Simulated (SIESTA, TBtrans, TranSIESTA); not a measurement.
# Green-function transport: Sn chain with one H atom in line

How does Sn chain with one H atom in line carry current as the voltage rises? The current runs along the third cell vector; the first and last atoms are layers of the leads.

Calculated with SIESTA 5.4.2, TranSIESTA 5.4.2 and TBtrans 5.4.2; PBE, numerical atomic orbitals (SZP), PseudoDojo norm-conserving files converted to PSML; Green functions with half-infinite leads, in the first sound run; inputs show where later runs differ.

Report form: the programs' logs are mostly left out.

### 1. Starting point

The cell holds 11 atoms: 10 Sn and 1 H. Cell: a = 9.000 Å, b = 9.000 Å, c = 27.977 Å, α = 90.0°, β = 90.0°, γ = 90.0°. Regions: left electrode layer, 3 atoms (3 Sn); scattering region, 5 atoms (4 Sn and 1 H); right electrode layer, 3 atoms (3 Sn). Vacuum lies along a and b. The structure's axis is c.

Structure file:

```xyz
11
Lattice="9.0000 0.0000 0.0000 0.0000 9.0000 0.0000 0.0000 0.0000 27.9768" Properties=species:S:1:pos:R:3
Sn    4.5000    4.5000    1.3750
Sn    4.5000    4.5000    4.1250
Sn    4.5000    4.5000    6.8750
Sn    4.5000    4.5000    9.6250
Sn    4.5000    4.5000   12.3750
H     4.5000    4.5000   13.9884
Sn    4.5000    4.5000   15.6018
Sn    4.5000    4.5000   18.3518
Sn    4.5000    4.5000   21.1018
Sn    4.5000    4.5000   23.8518
Sn    4.5000    4.5000   26.6018
```

### 2. The electrode

First the electrode alone: a periodic run of one principal layer, saved for the self-energies. Its Fermi level is the reference for all that follows.

ELEC.fdf reads:

```
SystemLabel ELEC
NumberOfAtoms 3
NumberOfSpecies 2
%block ChemicalSpeciesLabel
  1 50 Sn
  2 1 H
%endblock ChemicalSpeciesLabel
LatticeConstant 1.0 Ang
%block LatticeVectors
  9.000000 0.000000 0.000000
  0.000000 9.000000 0.000000
  0.000000 0.000000 8.250000
%endblock LatticeVectors
AtomicCoordinatesFormat Ang
%block AtomicCoordinatesAndAtomicSpecies
  4.500000 4.500000 1.375000 1
  4.500000 4.500000 4.125000 1
  4.500000 4.500000 6.875000 1
%endblock AtomicCoordinatesAndAtomicSpecies
XC.Functional GGA
XC.Authors PBE
PAO.BasisSize SZP
PAO.EnergyShift 0.01 Ry
PAO.SplitNorm 0.15
Mesh.Cutoff 250 Ry
ElectronicTemperature 300 K
Spin non-polarized
MaxSCFIterations 200
SCF.MustConverge true
SCF.DM.Tolerance 0.0001
SCF.H.Tolerance 0.001 eV
SCF.Mixer.Method Pulay
SCF.Mixer.Weight 0.1
SCF.Mixer.History 10
WriteMullikenPop 1
%block kgrid.MonkhorstPack
  1 0 0 0.0
  0 1 0 0.0
  0 0 38 0.0
%endblock kgrid.MonkhorstPack
Diag.ParallelOverK true
TS.HS.Save true
TS.DE.Save true
```

Started as:

```
> OMP_NUM_THREADS=1 mpirun -n 2 siesta ELEC.fdf > main.lead.out
```

The job ended after 5 s (2 MPI ranks of Arm Neoverse V2, shared host; peak memory 0.41 GiB).

Numbers from this step:

```yaml
free_energy: -6425.0397 eV
fermi_energy: -4.276 eV
orbitals: 42
largest_coupling_past_the_next_principal_layer: 0 eV
```

SIESTA lists orbital radii in bohr. The longest on the lead's atoms, 7.45 bohr, is 3.94 Å, so two such orbitals overlap up to 7.88 Å; the nearest atoms of layers two apart are 11.00 Å apart. The projectors of the pseudopotentials let the Hamiltonian reach a little farther than the overlap.

The open system couples each principal layer to its neighbours alone. The stored Hamiltonian has no element past the next layer.

### 3. The junction at zero bias

This step: PBE, numerical atomic orbitals (SZP), PseudoDojo norm-conserving files converted to PSML; open system by non-equilibrium Green functions (TranSIESTA 5.4.2).

Now the junction itself. A periodic cycle gives a start, then the density is found from Green functions with open boundaries, summed on a complex contour that starts below the deepest valence shell.

DEV.fdf reads:

```
SystemLabel DEV
NumberOfAtoms 11
NumberOfSpecies 2
%block ChemicalSpeciesLabel
  1 50 Sn
  2 1 H
%endblock ChemicalSpeciesLabel
LatticeConstant 1.0 Ang
%block LatticeVectors
  9.000000 0.000000 0.000000
  0.000000 9.000000 0.000000
  0.000000 0.000000 27.976800
%endblock LatticeVectors
AtomicCoordinatesFormat Ang
%block AtomicCoordinatesAndAtomicSpecies
  4.500000 4.500000 1.375000 1
  4.500000 4.500000 4.125000 1
  4.500000 4.500000 6.875000 1
  4.500000 4.500000 9.625000 1
  4.500000 4.500000 12.375000 1
  4.500000 4.500000 13.988400 2
  4.500000 4.500000 15.601800 1
  4.500000 4.500000 18.351800 1
  4.500000 4.500000 21.101800 1
  4.500000 4.500000 23.851800 1
  4.500000 4.500000 26.601800 1
%endblock AtomicCoordinatesAndAtomicSpecies
XC.Functional GGA
XC.Authors PBE
PAO.BasisSize SZP
PAO.EnergyShift 0.01 Ry
PAO.SplitNorm 0.15
Mesh.Cutoff 250 Ry
ElectronicTemperature 300 K
Spin non-polarized
MaxSCFIterations 200
SCF.MustConverge true
SCF.DM.Tolerance 0.002
SCF.H.Tolerance 0.03 eV
TS.SCF.DM.Tolerance 0.0001
TS.SCF.H.Tolerance 2.205e-04 Ry
SCF.Mixer.Method Pulay
SCF.Mixer.Weight 0.1
SCF.Mixer.History 10
WriteMullikenPop 1
%block kgrid.MonkhorstPack
  1 0 0 0.0
  0 1 0 0.0
  0 0 6 0.0
%endblock kgrid.MonkhorstPack
%block TS.Elecs
  Left
  Right
%endblock TS.Elecs
%block TS.Elec.Left
  HS ELEC.TSHS
  DM-init bulk
  chemical-potential Left
  semi-inf-direction -A3
  electrode-position 1
  bulk true
  Eta 0.0001 eV
  Out-of-core true
  tbt.Out-of-core false
%endblock TS.Elec.Left
%block TS.Elec.Right
  HS ELEC.TSHS
  DM-init bulk
  chemical-potential Right
  semi-inf-direction +A3
  electrode-position end -1
  bulk true
  Eta 0.0001 eV
  Out-of-core true
  tbt.Out-of-core false
%endblock TS.Elec.Right
%block TS.ChemPots
  Left
  Right
%endblock TS.ChemPots
%block TS.ChemPot.Left
  mu V/2
  contour.eq
    begin
      C-Left
      T-Left
    end
%endblock TS.ChemPot.Left
%block TS.Contour.C-Left
  part circle
  from -50.0 eV + V/2 to -10 kT + V/2
  points 25
  method g-legendre
%endblock TS.Contour.C-Left
%block TS.Contour.T-Left
  part tail
  from prev to inf
  points 10
  method g-fermi
%endblock TS.Contour.T-Left
%block TS.ChemPot.Right
  mu -V/2
  contour.eq
    begin
      C-Right
      T-Right
    end
%endblock TS.ChemPot.Right
%block TS.Contour.C-Right
  part circle
  from -50.0 eV - V/2 to -10 kT - V/2
  points 25
  method g-legendre
%endblock TS.Contour.C-Right
%block TS.Contour.T-Right
  part tail
  from prev to inf
  points 10
  method g-fermi
%endblock TS.Contour.T-Right
TS.Elecs.Neglect.Principal true
TS.Contours.Eq.Pole 2.5 eV
%block TS.Contours.nEq
  neq
%endblock TS.Contours.nEq
%block TS.Contour.nEq.neq
  part line
  from -|V|/2 - 5 kT to |V|/2 + 5 kT
  delta 0.02 eV
  method mid-rule
%endblock TS.Contour.nEq.neq
SaveElectrostaticPotential true
DM.UseSaveDM true
SolutionMethod transiesta
TS.Voltage 0 eV
TS.SCF.dQ.Converge false
TS.Contours.nEq.Eta 0.005 eV
```

Started as:

```
> OMP_NUM_THREADS=1 mpirun -n 2 siesta DEV.fdf > main.scf0.out
```

Elapsed: 24 s, on 2 MPI ranks; peak memory 0.68 GiB.

This step gave:

```yaml
orbitals: 144
excess_charge_of_the_open_region: -0.00193 e
```

The open region is not held to a fixed charge; it ends 0.0019 electron under neutrality, which is small. The largest force on an atom between the electrode layers and over 3 Å from them is 3.8 eV/Å, so this geometry lies far from its minimum at this level.

### 4. Transmission at zero bias

This step: PBE, numerical atomic orbitals (SZP), PseudoDojo norm-conserving files converted to PSML; open system by non-equilibrium Green functions (TBtrans 5.4.2).

With the Hamiltonian fixed, the transmission follows on an energy grid along the real axis; no further self-consistency is needed.

TBT.fdf reads:

```
TS.Voltage 0 eV
%block TBT.k
  1 0 0 0.0
  0 1 0 0.0
  0 0 1 0.0
%endblock TBT.k
%block TBT.Contour.line
  from -2.0125 eV to 2.0125 eV
  delta 0.025 eV
  method mid-rule
%endblock TBT.Contour.line
TBT.T.Bulk true
TBT.DOS.Gf true
TBT.T.Eig 3
TBT.Elecs.Eta 0.0001 eV
TBT.DOS.A true
TBT.Current.Orb true
%include DEV.fdf
```

Started as:

```
> OMP_NUM_THREADS=1 mpirun -n 2 tbtrans TBT.fdf > main.tbt0.out
```

Wall time 1.5 s (2 MPI ranks); peak memory 0.18 GiB.

Numbers from this step:

```yaml
transmission_at_the_fermi_level: 2.848
open_channels_of_the_lead: 2.999
conductance: 2.848 G₀
thermopower: 0.2711 μV/K
```

One spin. Transmission against energy, zero at the Fermi level:

energy (eV), transmission and a bar from the least value:
```
   -2.000       0.79 
   -1.800       0.83 #
   -1.600       0.86 #
   -1.400       0.88 #
   -1.200       0.89 #
   -1.000       0.91 ##
   -0.800       1.61 ############
   -0.600       2.81 #############################
   -0.400       2.86 ##############################
   -0.300       2.87 ##############################
   -0.200       2.86 ##############################
    0.000       2.85 ##############################
    0.200       2.82 #############################
    0.400       2.79 #############################
    0.600       2.76 ############################
    0.800       2.72 ############################
    1.000       2.69 ###########################
    1.200       2.66 ###########################
    1.400       2.63 ###########################
    1.600       2.60 ##########################
    1.800       2.57 ##########################
    2.000       2.53 #########################
```

Mulliken DOS an atom, one spin over height of the atomic layer and energy from the Fermi level.

Ten even steps from '_' (0.02 states/eV) to '@' (1.33 states/eV), each cell a mean:
```
--::__::--
--::__::--
::::__::::
::--__--::
::--__--::
::--__--::
::--__--::
::--__--::
::--__--::
::==__==::
--==__==--
--++__++--
==++__++==
++**__**++
@@@@__@@@@
****__****
__________
__________
__________
__________
__________
__________
```
Columns: height of the atomic layer (Å) from 9.62 to 18.4 (not evenly spaced); rows upwards: energy from the Fermi level (eV) from -2 to 2.

One spin. Open channels of the lead against energy, zero at the Fermi level:

```csv
energy (eV),open channels of the lead
-2.000,1.000
-1.800,1.000
-1.600,1.000
-1.400,1.000
-1.200,1.000
-1.000,1.000
-0.800,2.99
-0.600,3.00
-0.400,3.00
-0.200,3.00
0.000,3.00
0.200,3.00
0.400,3.00
0.600,3.00
0.800,3.00
1.000,3.00
1.200,3.00
1.400,3.00
1.600,3.00
1.800,3.00
2.000,3.00
```

The density of states, device has structure finer than the step of the table below, so its rows give means over 0.2 eV, whole bins alone (the curve runs from -2 to 2 eV). Peaks (eV: height): -0.80: 9.00.

One spin; device region. Density of states, device against energy, zero at the Fermi level; means over each step:

```
energy (eV)  density of states, device (states/eV)
       -1.8                                  0.299
       -1.6                                  0.300
       -1.4                                  0.299
       -1.2                                  0.298
       -1.0                                  0.297
       -0.8                                   4.56
       -0.6                                   4.68
       -0.4                                   3.27
       -0.2                                   2.66
        0.0                                   2.29
        0.2                                   2.04
        0.4                                   1.86
        0.6                                   1.73
        0.8                                   1.66
        1.0                                   1.63
        1.2                                   1.63
        1.4                                   1.65
        1.6                                   1.69
        1.8                                   1.74
```

Eigenchannel transmission against energy, zero at the Fermi level:

| energy (eV) | channel 1 | channel 2 | channel 3 |
| --- | --- | --- | --- |
| -2.000 | 0.792 | 1.2e-11 | 1.2e-11 |
| -1.900 | 0.813 | 1.2e-11 | 1.2e-11 |
| -1.800 | 0.830 | 1.2e-11 | 1.2e-11 |
| -1.700 | 0.845 | 1.2e-11 | 1.2e-11 |
| -1.600 | 0.857 | 1.1e-11 | 1.1e-11 |
| -1.500 | 0.868 | 1.1e-11 | 1.1e-11 |
| -1.400 | 0.877 | 9.8e-12 | 9.8e-12 |
| -1.300 | 0.886 | 8.7e-12 | 8.7e-12 |
| -1.200 | 0.893 | 7.6e-12 | 7.6e-12 |
| -1.100 | 0.900 | 2.6e-11 | 2.6e-11 |
| -1.000 | 0.906 | 2.2e-10 | 2.2e-10 |
| -0.900 | 0.911 | 4.2e-9 | 4.2e-9 |
| -0.800 | 0.916 | 0.347 | 0.347 |
| -0.700 | 0.921 | 0.891 | 0.891 |
| -0.600 | 0.944 | 0.944 | 0.925 |
| -0.500 | 0.960 | 0.960 | 0.929 |
| -0.400 | 0.965 | 0.965 | 0.933 |
| -0.300 | 0.965 | 0.965 | 0.936 |
| -0.200 | 0.962 | 0.962 | 0.939 |
| -0.100 | 0.958 | 0.958 | 0.942 |
| 0.000 | 0.952 | 0.952 | 0.945 |
| 0.100 | 0.948 | 0.945 | 0.945 |
| 0.200 | 0.950 | 0.937 | 0.937 |
| 0.300 | 0.952 | 0.928 | 0.928 |
| 0.400 | 0.954 | 0.919 | 0.919 |
| 0.500 | 0.956 | 0.909 | 0.909 |
| 0.600 | 0.958 | 0.900 | 0.900 |
| 0.700 | 0.960 | 0.890 | 0.890 |
| 0.800 | 0.962 | 0.881 | 0.881 |
| 0.900 | 0.964 | 0.872 | 0.872 |
| 1.000 | 0.965 | 0.863 | 0.863 |
| 1.100 | 0.967 | 0.854 | 0.854 |
| 1.200 | 0.968 | 0.846 | 0.846 |
| 1.300 | 0.970 | 0.838 | 0.838 |
| 1.400 | 0.971 | 0.830 | 0.830 |
| 1.500 | 0.972 | 0.822 | 0.822 |
| 1.600 | 0.973 | 0.814 | 0.814 |
| 1.700 | 0.975 | 0.806 | 0.806 |
| 1.800 | 0.976 | 0.797 | 0.797 |
| 1.900 | 0.977 | 0.788 | 0.788 |
| 2.000 | 0.978 | 0.778 | 0.778 |

The conductance is 2.85 G0. The largest eigenchannels at the Fermi level pass 0.95, 0.95 and 0.94. By hand: With G0 = 2e²/h = 77.48 µS, G = 2.85 × 77.48 µS = 221 µS, a resistance of 4.53 kΩ. The shot noise follows from the channels: F = ΣT(1 − T)/ΣT = 0.144 / 2.85 = 0.051.

### 5. The open system under bias, case first run, bias 0.2 V

This step: PBE, numerical atomic orbitals (SZP), PseudoDojo norm-conserving files converted to PSML; open system by non-equilibrium Green functions (TranSIESTA 5.4.2).

The lower lead's level is set to +0.1 eV and the upper one's to -0.1 eV. The run starts from the density of the voltage before, since a large jump in bias often fails to converge.

Edit DEV.fdf of step 3 so:

```diff
@@ -35,3 +35,3 @@
 Spin non-polarized
-MaxSCFIterations 200
+MaxSCFIterations 120
 SCF.MustConverge true
@@ -40,6 +40,6 @@
 TS.SCF.DM.Tolerance 0.0001
-TS.SCF.H.Tolerance 2.205e-04 Ry
+TS.SCF.H.Tolerance 3.675e-04 Ry
 SCF.Mixer.Method Pulay
 SCF.Mixer.Weight 0.1
-SCF.Mixer.History 10
+SCF.Mixer.History 4
 WriteMullikenPop 1
@@ -134,3 +134,3 @@
 SolutionMethod transiesta
-TS.Voltage 0 eV
+TS.Voltage 0.2 eV
 TS.SCF.dQ.Converge false
```

Started as:

```
> OMP_NUM_THREADS=1 mpirun -n 2 siesta DEV.fdf > main.scf0.2.out
```

The job ended after 13 s (2 MPI ranks; peak memory 0.67 GiB).

Numbers from this step:

| Property | Result |
| --- | --- |
| excess charge of the open region | -0.00343 e |

Electrostatic, mean over the points within 1.5 Å of the atoms' projections. Table of potential energy less that at 0 V, bias 0.2 V by z:

```
z (Å)  potential energy less that at 0 V, bias 0.2 V (eV)
    0                                              0.1000
    1                                              0.0937
    2                                              0.0875
    3                                              0.0814
    4                                              0.0759
    5                                              0.0722
    6                                              0.0733
    7                                              0.0802
    8                                              0.0616
    9                                              0.0134
   10                                             0.00303
   11                                              0.0133
   12                                              0.0185
   13                                             0.00951
   14                                            -0.00846
   15                                             -0.0219
   16                                             -0.0253
   17                                             -0.0185
   18                                             -0.0101
   19                                             -0.0232
   20                                             -0.0717
   21                                             -0.0874
   22                                             -0.0789
   23                                             -0.0763
   24                                             -0.0788
   25                                             -0.0834
   26                                             -0.0889
   27                                             -0.0948
```

The open region is not held to a fixed charge; it ends 0.0034 electron under neutrality, which is small. Over a third of the bias falls in the electrode layers or within 2 Å of them; a longer scattering region was not tried.

### 6. Transmission and current under bias, case first run, bias 0.2 V

This step: PBE, numerical atomic orbitals (SZP), PseudoDojo norm-conserving files converted to PSML; open system by non-equilibrium Green functions (TBtrans 5.4.2).

The transmission is formed anew from the Hamiltonian under bias, and the current is its integral weighted by the difference of the leads' Fermi functions.

Edit TBT.fdf of step 4 so:

```diff
@@ -1,2 +1,2 @@
-TS.Voltage 0 eV
+TS.Voltage 0.2 eV
 %block TBT.k
```

Started as:

```
> OMP_NUM_THREADS=1 mpirun -n 2 tbtrans TBT.fdf > main.tbt0.2.out
```

Wall time 1.5 s (2 MPI ranks); peak memory 0.18 GiB.

This step gave:

```yaml
transmission_at_the_fermi_level: 2.842
current: 4.40e-5 A, both spins
```

One spin; bias 0.2 V. Transmission against energy, zero at the mean Fermi level:

```csv
energy (eV),transmission
-2.000,0.790
-1.900,0.812
-1.800,0.829
-1.700,0.844
-1.600,0.857
-1.500,0.868
-1.400,0.877
-1.300,0.886
-1.200,0.893
-1.100,0.900
-1.000,0.906
-0.900,0.912
-0.800,0.917
-0.700,2.80
-0.675,2.91
-0.600,2.84
-0.500,2.84
-0.400,2.85
-0.300,2.86
-0.200,2.86
-0.100,2.85
0.000,2.84
0.100,2.83
0.200,2.82
0.300,2.80
0.400,2.79
0.500,2.77
0.600,2.76
0.700,2.74
0.800,2.72
0.900,2.71
1.000,2.69
1.100,2.68
1.200,2.66
1.300,2.65
1.400,2.63
1.500,2.62
1.600,2.60
1.700,2.58
1.800,2.57
1.900,2.55
2.000,2.53
```

The current is 44.0 μA for both spins, so I/V is 2.84 G0. TBtrans prints one spin, half of that. By hand: Landauer's sum over the window from -0.1 to 0.1 eV: T at five even points is 2.85, 2.85, 2.84, 2.84, 2.83, Simpson's rule gives a mean of 2.84, and I ≈ 77.48 µS × 2.84 × 0.2 V = 44.0 μA, with sharp Fermi edges.

### 7. Self-consistent junction under bias, case first run, bias 0.4 V

This step: PBE, numerical atomic orbitals (SZP), PseudoDojo norm-conserving files converted to PSML; open system by non-equilibrium Green functions (TranSIESTA 5.4.2).

The bias moves on to 0.4 V from the last converged density.

Edit DEV.fdf of step 5 so:

```diff
@@ -134,3 +134,3 @@
 SolutionMethod transiesta
-TS.Voltage 0.2 eV
+TS.Voltage 0.4 eV
 TS.SCF.dQ.Converge false
```

Started as:

```
> OMP_NUM_THREADS=1 mpirun -n 2 siesta DEV.fdf > main.scf0.4.out
```

Wall time 14 s (2 MPI ranks); peak memory 0.64 GiB.

Electrostatic, mean over the points within 1.5 Å of the atoms' projections. Table of potential energy less that at 0 V, bias 0.4 V by z:

z (Å), potential energy less that at 0 V, bias 0.4 V (eV) and a bar from the least value:
```
        0      0.200 ##############################
        1      0.187 #############################
        2      0.174 ############################
        3      0.161 ###########################
        4      0.148 ##########################
        5      0.139 #########################
        6      0.139 #########################
        7      0.150 ##########################
        8      0.112 #######################
        9      0.019 ################
       10      0.003 ###############
       11      0.030 #################
       12      0.042 ##################
       13      0.019 ################
       14     -0.025 #############
       15     -0.051 ###########
       16     -0.054 ##########
       17     -0.038 ############
       18     -0.023 #############
       19     -0.050 ###########
       20     -0.145 ###
       21     -0.176 #
       22     -0.159 ##
       23     -0.153 ###
       24     -0.158 ##
       25     -0.167 ##
       26     -0.177 #
       27     -0.189
```

The open region is not held to a fixed charge; it ends 0.0073 electron under neutrality, which is small. Over a third of the bias falls in the electrode layers or within 2 Å of them; a longer scattering region was not tried.

### 8. Transmission and current under bias, case first run, bias 0.4 V

This step: PBE, numerical atomic orbitals (SZP), PseudoDojo norm-conserving files converted to PSML; open system by non-equilibrium Green functions (TBtrans 5.4.2).

Edit TBT.fdf of step 6 so:

```diff
@@ -1,2 +1,2 @@
-TS.Voltage 0.2 eV
+TS.Voltage 0.4 eV
 %block TBT.k
```

Started as:

```
> OMP_NUM_THREADS=1 mpirun -n 2 tbtrans TBT.fdf > main.tbt0.4.out
```

It took 1.5 s on 2 MPI ranks; peak memory 0.19 GiB.

One spin; bias 0.4 V. Table of transmission by energy, zero at the mean Fermi level:

```csv
energy (eV),transmission
-2.000,0.784
-1.900,0.808
-1.800,0.827
-1.700,0.843
-1.600,0.856
-1.500,0.867
-1.400,0.877
-1.300,0.886
-1.200,0.894
-1.100,0.901
-1.000,0.907
-0.900,0.912
-0.800,0.918
-0.700,0.923
-0.600,2.37
-0.500,2.76
-0.400,2.80
-0.300,2.83
-0.200,2.84
-0.100,2.83
0.000,2.82
0.100,2.81
0.200,2.79
0.300,2.78
0.400,2.77
0.500,2.76
0.600,2.75
0.700,2.74
0.800,2.73
0.900,2.71
1.000,2.70
1.100,2.68
1.200,2.67
1.300,2.65
1.400,2.63
1.500,2.62
1.600,2.60
1.700,2.58
1.800,2.57
1.900,2.55
2.000,2.53
```

The current is 87.4 μA for both spins, so I/V is 2.82 G0. TBtrans prints one spin, half of that. By hand: Landauer's sum over the window from -0.2 to 0.2 eV: T at five even points is 2.84, 2.83, 2.82, 2.81, 2.79, Simpson's rule gives a mean of 2.82, and I ≈ 77.48 µS × 2.82 × 0.4 V = 87.4 μA, with sharp Fermi edges.

(Part 1 of 3 ends here.)

[Logs are printed without paths, hosts, clocks, repeated set-up lines and the standing remarks that a program may print on its own settings, such as how far it seeks lower states.]

[Hosts, paths, dates, database ids (printed as entryN), source tags and the programs' standing remarks are cut or masked in the printed files.]
